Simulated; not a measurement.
# PtS2 monolayer (2H): energy less the reference against strain, fitted and tested on a withheld row

System: PtS2 monolayer (2H), 1 Pt and 2 S in the cell. From the study “PtS2 monolayer (2H) under biaxial strain in the plane of the sheet”.

Method: DFT PBE, scalar-relativistic, plane waves, PAW; PAW set soft_1. Settings shared by all rows: cutoff 420 eV. Spin-orbit coupling is left out, which can matter for the heavy elements here. The starting cell was built on a prototype and not taken from a measurement. Only the zone centre was solved, so an instability at another wavevector cannot show here.

Energies are extrapolated to zero smearing, and E0 is that at rest; imaginary frequencies occur in the series; the cell is clamped and the atoms are relaxed; all runs use 15×15×1 k points and Methfessel-Paxton smearing of 0.2 eV.

Computed values, one withheld:

```tsv
strain (%)	energy less the reference (meV/atom)
-3	13.77
-2	5.92
-1	1.40
0	0.00
1	1.44
2	5.40
3	11.46
4	?
5	27.71
```

**Question.** Choose a law, fit it, and give the withheld energy less the reference (strain = 4 %).

**Law.** Counted from rest, the energy starts with the square of the strain, and a cubic term holds the first anharmonic part. In symbols, E = c2 x² + c3 x³, x in %, with energy less the reference in meV/atom.

**Fit.** Least squares on 7 rows gives c2 = 1.3844 and c3 = -0.053974.

```tsv
strain (%)	computed	fit	computed − fit
-3	13.77	13.917	-0.147
-2	5.92	5.969	-0.049
-1	1.40	1.438	-0.038
1	1.44	1.330	0.110
2	5.40	5.106	0.294
3	11.46	11.002	0.458
5	27.71	27.863	-0.153
```

The cubic term is negative, so stretching costs less than compression of the same size.

**Prediction.** At strain = 4 % the law predicts 18.696 meV/atom. The computed value is 19.14 meV/atom, 0.444 above the prediction. The row lies between fitted rows, so this is an interpolation. The miss is 2 times the rms residual of the fit, 0.226.

Measured cost of this study's runs, whether or not they are used above (PBE, PtS2, 3 atoms, cutoff 420 eV), all on 4 threads of Arm Neoverse V1, shared host:

| run | k-mesh | runs | wall time |
| --- | --- | --- | --- |
| cell relaxation | 6×6×1 | 1 | 9.1 s |
| cell relaxation | 15×15×1 | 2 | 27 to 28 s each |
| DFPT phonons | 15×15×1 | 9 | 62 to 89 s each |
| relaxation of atoms | 15×15×1 | 8 | 16 to 23 s each |

[Logs are printed without paths, hosts, clocks, repeated set-up lines and the standing remarks that a program may print on its own settings, such as how far it seeks lower states.]

[Hosts, paths, dates, database ids (printed as entryN), source tags and the programs' standing remarks are cut or masked in the printed files.]
